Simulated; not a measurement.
# Gate voltage at the highest density: 2H-WS2 monolayer

A layer charged from two gates alike needs a voltage that grows with the carrier density; the slope is e over the total capacitance.

Set-up. Plane waves with PAW datasets (the program's set soft_2), PBE-D3(BJ); isolated slab, charged sheets 5 Å from the outer atoms behind model barriers, atoms held, Fermi-Dirac smearing of 0.02585 eV. The voltage is that of the gates (their mean) against the layer's Fermi level, from the uncharged case, which has a gap of 1.92 eV.

| run | added electrons (10¹³ per cm²) | gate voltage (V) |
| --- | --- | --- |
| run 1 | 0.50 | 1.13 |
| run 2 | 2.00 | 1.71 |
| run 3 | 6.00 | ? |

**Question.** What value belongs in the row marked “?”, and how far can the other rows tell?

Two rows fix a line: slope = (1.71 − 1.13) / (2.00 − 0.50) = 0.3867, intercept 0.9366. The capacitance is 1.602/0.3867 = 4.14 µF/cm², against 3.54 µF/cm² for plates 5 Å apart in vacuum on both sides; it is the larger, as where the added charge has its centre outside the outer atoms (not examined here). The intercept is mostly the shift of the Fermi level from inside the gap to the band edge. At 6.00 it gives 0.3867 × 6.00 + 0.9366 = 3.26 V, beyond the rows fitted. Rounding of the rows alone allows about ±0.032 V there; two rows can't show whether the line holds.

The run itself gives 3.14 V: a miss of −0.12 V, or 3.8 % of the value. The capacitance rises towards the highest density.

Caveats: The gates are model sheets, not atoms, and low densities sample few k-points. Spin-orbit coupling is left out, which changes the bands of elements this heavy.

Wall times in the study that this comes from, which may hold more runs than are used here (PBE-D3(BJ), WS2, 3 atoms, cutoff 420 eV), all on 4 threads of Arm Neoverse N1, shared host:

| run | charge | k-mesh | wall time |
| --- | --- | --- | --- |
| cell relaxation | 0 | 12×12×1 | 28 s |
| SCF, bands and DOS | 0 | 54×54×1 | 1.7 min |
| SCF and bands | -0.004322 | 54×54×1 | 2 min |
| SCF and bands | +0.004322 | 54×54×1 | 1.9 min |
| SCF and bands | -0.017288 | 54×54×1 | 2 min |
| SCF and bands | +0.017288 | 54×54×1 | 1.9 min |
| SCF, bands and DOS | -0.051866 | 54×54×1 | 1.8 min |
| SCF, bands and DOS | +0.051866 | 54×54×1 | 1.9 min |
| relaxation of atoms | +0.051866 | 18×18×1 | 20 s |
| relaxation of atoms | -0.051866 | 18×18×1 | 25 s |
